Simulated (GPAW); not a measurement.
## Settings that the conductance of a Sn chain with an O atom bridging one bond needs

Wanted: a convergence study of zero-bias transport through a Sn chain with an O atom bridging one bond, with run times.

Program: GPAW 26.7.0. Level of theory: GPAW LCAO, PAW setups; Landauer transmission from Green's functions with principal layers (ASE), zero bias. Results are calculated unless marked as measured.

## (1) The starting structure

The cell holds 11 atoms: 10 Sn and 1 O. Cell: a = 9.000 Å, b = 9.000 Å, c = 27.700 Å, α = 90.0°, β = 90.0°, γ = 90.0°. Regions: left lead, 5 atoms (5 Sn); channel, 1 atom (1 O); right lead, 5 atoms (5 Sn). Vacuum lies along a and b. The structure is stacked along c, and the current runs across the ab planes.

## (2) The reference run

All settings start at ordinary values; they are then varied in turn, with meshes following the cell where its length changes.

Contents of run.py:

```python
import json
import numpy as np
from ase import Atoms
from ase.transport.calculators import TransportCalculator
from gpaw import GPAW, FermiDirac
from gpaw.lcao.tools import get_lcao_hamiltonian
from scipy.linalg import eigh

# The junction with lead layers at both ends, along the third cell vector
device = Atoms(
    ['Sn', 'Sn', 'Sn', 'Sn', 'Sn', 'O', 'Sn', 'Sn', 'Sn', 'Sn', 'Sn'],
    positions=[
        [4.50000, 4.50000, 1.37500],
        [4.50000, 4.50000, 4.12500],
        [4.50000, 4.50000, 6.87500],
        [4.50000, 4.50000, 9.62500],
        [4.50000, 4.50000, 12.37500],
        [5.61962, 4.50000, 13.85000],
        [4.50000, 4.50000, 15.32500],
        [4.50000, 4.50000, 18.07500],
        [4.50000, 4.50000, 20.82500],
        [4.50000, 4.50000, 23.57500],
        [4.50000, 4.50000, 26.32500]],
    cell=[[9.0, 0.0, 0.0], [0.0, 9.0, 0.0], [0.0, 0.0, 27.7]],
    pbc=True)

# One principal layer of the lead: the first 3 atoms of the device
lead = Atoms(
    ['Sn', 'Sn', 'Sn'],
    positions=[
        [4.50000, 4.50000, 1.37500],
        [4.50000, 4.50000, 4.12500],
        [4.50000, 4.50000, 6.87500]],
    cell=[[9.0, 0.0, 0.0], [0.0, 9.0, 0.0], [0.0, 0.0, 8.25]],
    pbc=True)

settings = dict(mode='lcao', basis='szp(dzp)', xc='PBE', h=0.18,
                occupations=FermiDirac(0.1), maxiter=250,
                mixer=dict(beta=0.1, nmaxold=8, weight=100.0),
                convergence=dict(density=0.0001))
energies = np.arange(-2, 2 + 1e-9, 0.05)
eta = 0.0001
n1, n2 = 1, 1
# k and -k transmit alike, so half of the mesh across the current serves
mesh = [(i, j) for i in range(n1) for j in range(n2) if (i, j) <= (-i % n1, -j % n2)]
weights = np.array([1 if (i, j) == (-i % n1, -j % n2) else 2 for i, j in mesh]) / (n1 * n2)

# [... helper functions left out ...]
fermi_lead = ground_state(lead, (1, 1, 14), 'lead.txt')
fermi_device = ground_state(device, (1, 1, 3), 'device.txt')
# [... loop over the mesh left out, but for ...]
        # Shift the lead onto the potential of the device's first layer
        shift = ((H[:, 0, 0] - H0[:, 0, 0]) / S0[0, 0]).real.mean()
# [...]
kT = 8.617333e-5 * 500
bias = [0.1, 0.2, 0.5, 1.0, 1.5, 2.0]
# [... integrals and printing left out ...]
```

Run with:

```sh
$ OMP_NUM_THREADS=1 OPENBLAS_NUM_THREADS=2 python run.py
```

Log:

```text
basis functions: device 149, principal layer 42
Fermi level: lead -3.2112 eV, device -3.0291 eV; lead shifted by 0.0022 eV
largest coupling past the next layer 3.63e-07 eV, largest misfit of the first layer 0.040 eV
  E-E_F (eV)   T (one spin)  channels
    -2.000    1.2138e-02    1.0000
    -1.950    1.3181e-02    1.0000
    -1.900    1.4322e-02    1.0000
    -1.850    1.5580e-02    1.0000
    -1.800    1.6976e-02    1.0000
    -1.750    1.8536e-02    1.0000
    -1.700    2.0289e-02    1.0000
    -1.650    2.2269e-02    1.0000
    -1.600    2.4519e-02    1.0000
    -1.550    2.7089e-02    1.0000
    -1.500    3.0041e-02    1.0000
    -1.450    3.3450e-02    1.0000
    -1.400    3.7411e-02    1.0000
    -1.350    4.2045e-02    1.0000
    -1.300    4.7506e-02    1.0000
    -1.250    5.3993e-02    1.0000
[...]
1.650    1.0849e+00    3.0000
     1.700    1.0962e+00    3.0000
     1.750    1.1077e+00    3.0000
     1.800    1.1194e+00    3.0000
     1.850    1.1312e+00    3.0000
     1.900    1.1431e+00    3.0000
     1.950    1.1550e+00    3.0000
     2.000    1.1669e+00    3.0000
conductance at 500 K: 1.0071 G0 a cell; thermopower 0.183 uV/K
current from the zero-bias T(E) at 0.1 V: 7.8001 uA
current from the zero-bias T(E) at 0.2 V: 15.583 uA
current from the zero-bias T(E) at 0.5 V: 38.642 uA
current from the zero-bias T(E) at 1.0 V: 74.766 uA
current from the zero-bias T(E) at 1.5 V: 105.66 uA
current from the zero-bias T(E) at 2.0 V: 129.32 uA
```

Run time: 52 s. Hardware: 2 threads of Intel Xeon 6975P-C (Granite Rapids), shared host; peak memory 1.3 GiB.

This step gave:

- conductance: 1.007 G₀
- largest coupling past the next principal layer: 3.63e-7 eV
- largest misfit of the first principal layer: 0.03984 eV
- shift that aligns the lead: 0.002172 eV
- basis functions of the junction: 149
- basis functions of a principal layer: 42
- transmission at the Fermi level (one spin): 1.010
- open channels of the lead at the Fermi level (one spin): 3

One spin. Table of transmission, zone mean by energy, zero at the Fermi level:

| energy (eV) | transmission, zone mean |
| --- | --- |
| -2.00 | 0.0121 |
| -1.90 | 0.0143 |
| -1.80 | 0.0170 |
| -1.70 | 0.0203 |
| -1.55 | 0.0271 |
| -1.45 | 0.0334 |
| -1.35 | 0.0420 |
| -1.25 | 0.0540 |
| -1.15 | 0.0712 |
| -1.05 | 0.0974 |
| -0.90 | 0.175 |
| -0.80 | 0.343 |
| -0.70 | 0.555 |
| -0.60 | 0.673 |
| -0.50 | 0.792 |
| -0.40 | 0.888 |
| -0.25 | 0.977 |
| -0.15 | 1.00 |
| -0.05 | 1.01 |
| 0.00 | 1.01 |
| 0.05 | 1.01 |
| 0.15 | 0.997 |
| 0.25 | 0.986 |
| 0.40 | 0.970 |
| 0.50 | 0.963 |
| 0.60 | 0.959 |
| 0.70 | 0.958 |
| 0.80 | 0.961 |
| 0.90 | 0.966 |
| 1.05 | 0.980 |
| 1.15 | 0.992 |
| 1.25 | 1.01 |
| 1.35 | 1.02 |
| 1.45 | 1.04 |
| 1.55 | 1.06 |
| 1.70 | 1.10 |
| 1.80 | 1.12 |
| 1.90 | 1.14 |
| 2.00 | 1.17 |

Crossings of the lead's bands, unfolded to its shortest repeat. Open channels, zone mean against energy, zero at the Fermi level:

| energy (eV) | open channels, zone mean |
| --- | --- |
| -2.00 | 1 |
| -1.90 | 1 |
| -1.80 | 1 |
| -1.70 | 1 |
| -1.55 | 1 |
| -1.45 | 1 |
| -1.35 | 1 |
| -1.25 | 1 |
| -1.15 | 1 |
| -1.05 | 1 |
| -0.90 | 1 |
| -0.80 | 1 |
| -0.70 | 3 |
| -0.60 | 3 |
| -0.50 | 3 |
| -0.40 | 3 |
| -0.25 | 3 |
| -0.15 | 3 |
| -0.05 | 3 |
| 0.00 | 3 |
| 0.05 | 3 |
| 0.15 | 3 |
| 0.25 | 3 |
| 0.40 | 3 |
| 0.50 | 3 |
| 0.60 | 3 |
| 0.70 | 3 |
| 0.80 | 3 |
| 0.90 | 3 |
| 1.05 | 3 |
| 1.15 | 3 |
| 1.25 | 3 |
| 1.35 | 3 |
| 1.45 | 3 |
| 1.55 | 3 |
| 1.70 | 3 |
| 1.80 | 3 |
| 1.90 | 3 |
| 2.00 | 3 |

Not self-consistent under bias; the bias window is split evenly. Current through one cell, from the zero-bias transmission against bias:

| bias (V) | current through one cell, from the zero-bias transmission (μA) |
| --- | --- |
| 0.100 | 7.80 |
| 0.200 | 15.6 |
| 0.500 | 38.6 |
| 1.000 | 74.8 |
| 1.500 | 106 |
| 2.000 | 129 |

Couplings past the next layer reach 3.6e-7 eV, small enough to drop; the matrix elements of the cell's first layer differ from the bulk lead's by up to 0.040 eV. That layer keeps its own values in the calculation, and only beyond it is the lead taken as perfect. The Fermi levels of lead and junction count from different zeros of potential, one for each periodic cell; with both set to zero, the small remaining shift is what aligns them. By hand: G = 1.007 × 77.48 μS = 78.0 μS, a resistance of 12.8 kΩ; at 0.1 V a linear junction would pass 7.80 μA, and the integral over the bias window gives 7.80 μA.

## (3) Varying the width of the vacuum box

The images of the wire across the vacuum must not overlap or polarise each other.

The cell differs from the one that the last finished run ended in (a 9.000 → 5.000 Å, b 9.000 → 5.000 Å).

Changes to run.py since step 2:

```diff
@@ -12,14 +12,14 @@
     positions=[
-        [4.50000, 4.50000, 1.37500],
-        [4.50000, 4.50000, 4.12500],
-        [4.50000, 4.50000, 6.87500],
-        [4.50000, 4.50000, 9.62500],
-        [4.50000, 4.50000, 12.37500],
-        [5.61962, 4.50000, 13.85000],
-        [4.50000, 4.50000, 15.32500],
-        [4.50000, 4.50000, 18.07500],
-        [4.50000, 4.50000, 20.82500],
-        [4.50000, 4.50000, 23.57500],
-        [4.50000, 4.50000, 26.32500]],
-    cell=[[9.0, 0.0, 0.0], [0.0, 9.0, 0.0], [0.0, 0.0, 27.7]],
+        [2.50000, 2.50000, 1.37500],
+        [2.50000, 2.50000, 4.12500],
+        [2.50000, 2.50000, 6.87500],
+        [2.50000, 2.50000, 9.62500],
+        [2.50000, 2.50000, 12.37500],
+        [3.61962, 2.50000, 13.85000],
+        [2.50000, 2.50000, 15.32500],
+        [2.50000, 2.50000, 18.07500],
+        [2.50000, 2.50000, 20.82500],
+        [2.50000, 2.50000, 23.57500],
+        [2.50000, 2.50000, 26.32500]],
+    cell=[[5.0, 0.0, 0.0], [0.0, 5.0, 0.0], [0.0, 0.0, 27.7]],
     pbc=True)
@@ -30,6 +30,6 @@
     positions=[
-        [4.50000, 4.50000, 1.37500],
-        [4.50000, 4.50000, 4.12500],
-        [4.50000, 4.50000, 6.87500]],
-    cell=[[9.0, 0.0, 0.0], [0.0, 9.0, 0.0], [0.0, 0.0, 8.25]],
+        [2.50000, 2.50000, 1.37500],
+        [2.50000, 2.50000, 4.12500],
+        [2.50000, 2.50000, 6.87500]],
+    cell=[[5.0, 0.0, 0.0], [0.0, 5.0, 0.0], [0.0, 0.0, 8.25]],
     pbc=True)
```

Log:

```text
basis functions: device 149, principal layer 42
Fermi level: lead 0.8082 eV, device 0.9814 eV; lead shifted by 0.0117 eV
largest coupling past the next layer 3.56e-07 eV, largest misfit of the first layer 0.044 eV
  E-E_F (eV)   T (one spin)  [channel counts left out]
    -2.000    6.6346e-02
    -1.950    7.3303e-02
    -1.900    8.1104e-02
    -1.850    8.9869e-02
    -1.800    9.9735e-02
    -1.750    1.1086e-01
    -1.700    1.2342e-01
    -1.650    1.3763e-01
    -1.600    1.5372e-01
    -1.550    1.7195e-01
    -1.500    1.9263e-01
    -1.450    2.1607e-01
    -1.400    2.4265e-01
    -1.350    2.7275e-01
    -1.300    3.0678e-01
    -1.250    3.4513e-01
[...]
1.650    1.1224e+00
     1.700    1.1203e+00
     1.750    1.1187e+00
     1.800    1.1175e+00
     1.850    1.1167e+00
     1.900    1.1164e+00
     1.950    1.1165e+00
     2.000    1.1172e+00
conductance at 500 K: 1.3027 G0 a cell; thermopower 1.8 uV/K
current from the zero-bias T(E) at 0.1 V: 10.091 uA
current from the zero-bias T(E) at 0.2 V: 20.164 uA
current from the zero-bias T(E) at 0.5 V: 50.073 uA
current from the zero-bias T(E) at 1.0 V: 97.542 uA
current from the zero-bias T(E) at 1.5 V: 140.97 uA
current from the zero-bias T(E) at 2.0 V: 178.87 uA
```

Elapsed: 48 s, on 2 threads; peak memory 0.72 GiB.

Numbers from this step:

```yaml
conductance: 1.303 G₀
thermopower: 1.800 μV/K
largest_coupling_past_the_next_principal_layer: 3.56e-7 eV
largest_misfit_of_the_first_principal_layer: 0.04356 eV
shift_that_aligns_the_lead: 0.01166 eV
transmission_at_the_fermi_level_one_spin: 1.305
```

One spin. Transmission, zone mean against energy, zero at the Fermi level:

| energy (eV) | transmission, zone mean |
| --- | --- |
| -2.000 | 0.0663 |
| -1.800 | 0.0997 |
| -1.600 | 0.154 |
| -1.400 | 0.243 |
| -1.200 | 0.388 |
| -1.000 | 0.611 |
| -0.800 | 0.890 |
| -0.600 | 1.07 |
| -0.400 | 1.22 |
| -0.200 | 1.32 |
| -0.150 | 1.33 |
| 0.000 | 1.31 |
| 0.200 | 1.25 |
| 0.400 | 1.22 |
| 0.600 | 1.19 |
| 0.800 | 1.18 |
| 1.000 | 1.17 |
| 1.200 | 1.15 |
| 1.400 | 1.14 |
| 1.600 | 1.12 |
| 1.800 | 1.12 |
| 2.000 | 1.12 |

Not self-consistent under bias; the bias window is split evenly. The current through one cell, from the zero-bias transmission by bias:

| bias (V) | current through one cell, from the zero-bias transmission (μA) |
| --- | --- |
| 0.100 | 10.1 |
| 0.200 | 20.2 |
| 0.500 | 50.1 |
| 1.000 | 97.5 |
| 1.500 | 141 |
| 2.000 | 179 |

The conductance, 1.30 G₀, lies 29 % above that of the base run.

## (4) Varying the width of the vacuum box, box 6 Å

The cell differs from the one that the last finished run ended in (a 5.000 → 6.000 Å, b 5.000 → 6.000 Å).

Changes to run.py since step 3:

```diff
@@ -12,14 +12,14 @@
     positions=[
-        [2.50000, 2.50000, 1.37500],
-        [2.50000, 2.50000, 4.12500],
-        [2.50000, 2.50000, 6.87500],
-        [2.50000, 2.50000, 9.62500],
-        [2.50000, 2.50000, 12.37500],
-        [3.61962, 2.50000, 13.85000],
-        [2.50000, 2.50000, 15.32500],
-        [2.50000, 2.50000, 18.07500],
-        [2.50000, 2.50000, 20.82500],
-        [2.50000, 2.50000, 23.57500],
-        [2.50000, 2.50000, 26.32500]],
-    cell=[[5.0, 0.0, 0.0], [0.0, 5.0, 0.0], [0.0, 0.0, 27.7]],
+        [3.00000, 3.00000, 1.37500],
+        [3.00000, 3.00000, 4.12500],
+        [3.00000, 3.00000, 6.87500],
+        [3.00000, 3.00000, 9.62500],
+        [3.00000, 3.00000, 12.37500],
+        [4.11962, 3.00000, 13.85000],
+        [3.00000, 3.00000, 15.32500],
+        [3.00000, 3.00000, 18.07500],
+        [3.00000, 3.00000, 20.82500],
+        [3.00000, 3.00000, 23.57500],
+        [3.00000, 3.00000, 26.32500]],
+    cell=[[6.0, 0.0, 0.0], [0.0, 6.0, 0.0], [0.0, 0.0, 27.7]],
     pbc=True)
@@ -30,6 +30,6 @@
     positions=[
-        [2.50000, 2.50000, 1.37500],
-        [2.50000, 2.50000, 4.12500],
-        [2.50000, 2.50000, 6.87500]],
-    cell=[[5.0, 0.0, 0.0], [0.0, 5.0, 0.0], [0.0, 0.0, 8.25]],
+        [3.00000, 3.00000, 1.37500],
+        [3.00000, 3.00000, 4.12500],
+        [3.00000, 3.00000, 6.87500]],
+    cell=[[6.0, 0.0, 0.0], [0.0, 6.0, 0.0], [0.0, 0.0, 8.25]],
     pbc=True)
```

Log:

```text
basis functions: device 149, principal layer 42
Fermi level: lead -1.1067 eV, device -0.9159 eV; lead shifted by -0.0149 eV
largest coupling past the next layer 3.62e-07 eV, largest misfit of the first layer 0.041 eV
  E-E_F (eV)   T (one spin)  channels
    -2.000    1.7807e-02    1.0000
    -1.950    1.9463e-02    1.0000
    -1.900    2.1310e-02    1.0000
    -1.850    2.3379e-02    1.0000
    -1.800    2.5707e-02    1.0000
    -1.750    2.8337e-02    1.0000
    -1.700    3.1321e-02    1.0000
    -1.650    3.4719e-02    1.0000
    -1.600    3.8606e-02    1.0000
    -1.550    4.3071e-02    1.0000
    -1.500    4.8220e-02    1.0000
    -1.450    5.4188e-02    1.0000
    -1.400    6.1137e-02    1.0000
    -1.350    6.9273e-02    1.0000
    -1.300    7.8851e-02    1.0000
    -1.250    9.0201e-02    1.0000
[...]
1.650    1.0691e+00    3.0000
     1.700    1.0766e+00    3.0000
     1.750    1.0847e+00    3.0000
     1.800    1.0931e+00    3.0000
     1.850    1.1019e+00    3.0000
     1.900    1.1110e+00    3.0000
     1.950    1.1204e+00    3.0000
     2.000    1.1300e+00    3.0000
conductance at 500 K: 1.1158 G0 a cell; thermopower 1.237 uV/K
current from the zero-bias T(E) at 0.1 V: 8.642 uA
current from the zero-bias T(E) at 0.2 V: 17.263 uA
current from the zero-bias T(E) at 0.5 V: 42.789 uA
current from the zero-bias T(E) at 1.0 V: 82.94 uA
current from the zero-bias T(E) at 1.5 V: 117.93 uA
current from the zero-bias T(E) at 2.0 V: 144.69 uA
```

It took 37 s on 2 threads; peak memory 0.76 GiB.

Numbers from this step:

| Quantity | Value |
| --- | --- |
| conductance | 1.116 G₀ |
| largest coupling past the next principal layer | 3.62e-7 eV |
| largest misfit of the first principal layer | 0.04109 eV |
| shift that aligns the lead | -0.01488 eV |
| transmission at the Fermi level (one spin) | 1.119 |

One spin. Transmission, zone mean against energy, zero at the Fermi level:

energy (eV), transmission, zone mean and a bar:
```
    -2.00       0.02 
    -1.85       0.02 
    -1.70       0.03 
    -1.60       0.04 #
    -1.45       0.05 #
    -1.30       0.08 ##
    -1.15       0.12 ###
    -1.05       0.16 ####
    -0.90       0.28 #######
    -0.75       0.65 #################
    -0.60       0.83 ######################
    -0.50       0.94 #########################
    -0.35       1.05 ############################
    -0.20       1.12 ##############################
    -0.10       1.13 ##############################
    -0.05       1.13 ##############################
     0.00       1.12 ##############################
     0.05       1.11 #############################
     0.20       1.08 #############################
     0.35       1.05 ############################
     0.50       1.03 ###########################
     0.60       1.02 ###########################
     0.75       1.02 ###########################
     0.90       1.02 ###########################
     1.05       1.02 ###########################
     1.15       1.02 ###########################
     1.30       1.03 ###########################
     1.45       1.04 ############################
     1.60       1.06 ############################
     1.70       1.08 #############################
     1.85       1.10 #############################
     2.00       1.13 ##############################
```

Crossings of the lead's bands, unfolded to its shortest repeat. Open channels, zone mean against energy, zero at the Fermi level:

| energy (eV) | open channels, zone mean |
| --- | --- |
| -2.00 | 1 |
| -1.85 | 1 |
| -1.70 | 1 |
| -1.60 | 1 |
| -1.45 | 1 |
| -1.30 | 1 |
| -1.15 | 1 |
| -1.05 | 1 |
| -0.90 | 1 |
| -0.75 | 3 |
| -0.60 | 3 |
| -0.50 | 3 |
| -0.35 | 3 |
| -0.20 | 3 |
| -0.05 | 3 |
| 0.00 | 3 |
| 0.05 | 3 |
| 0.20 | 3 |
| 0.35 | 3 |
| 0.50 | 3 |
| 0.60 | 3 |
| 0.75 | 3 |
| 0.90 | 3 |
| 1.05 | 3 |
| 1.15 | 3 |
| 1.30 | 3 |
| 1.45 | 3 |
| 1.60 | 3 |
| 1.70 | 3 |
| 1.85 | 3 |
| 2.00 | 3 |

Not self-consistent under bias; the bias window is split evenly. Table of current through one cell, from the zero-bias transmission by bias:

| bias (V) | current through one cell, from the zero-bias transmission (μA) |
| --- | --- |
| 0.100 | 8.64 |
| 0.200 | 17.3 |
| 0.500 | 42.8 |
| 1.000 | 82.9 |
| 1.500 | 118 |
| 2.000 | 145 |

The conductance, 1.12 G₀, lies 11 % above that of the base run.

[end of part 1 of 4]

[Logs are printed without paths, hosts, clocks, repeated set-up lines and the standing remarks that a program may print on its own settings, such as how far it seeks lower states.]

[Hosts, paths, dates, database ids (printed as entryN), source tags and the programs' standing remarks are cut or masked in the printed files.]
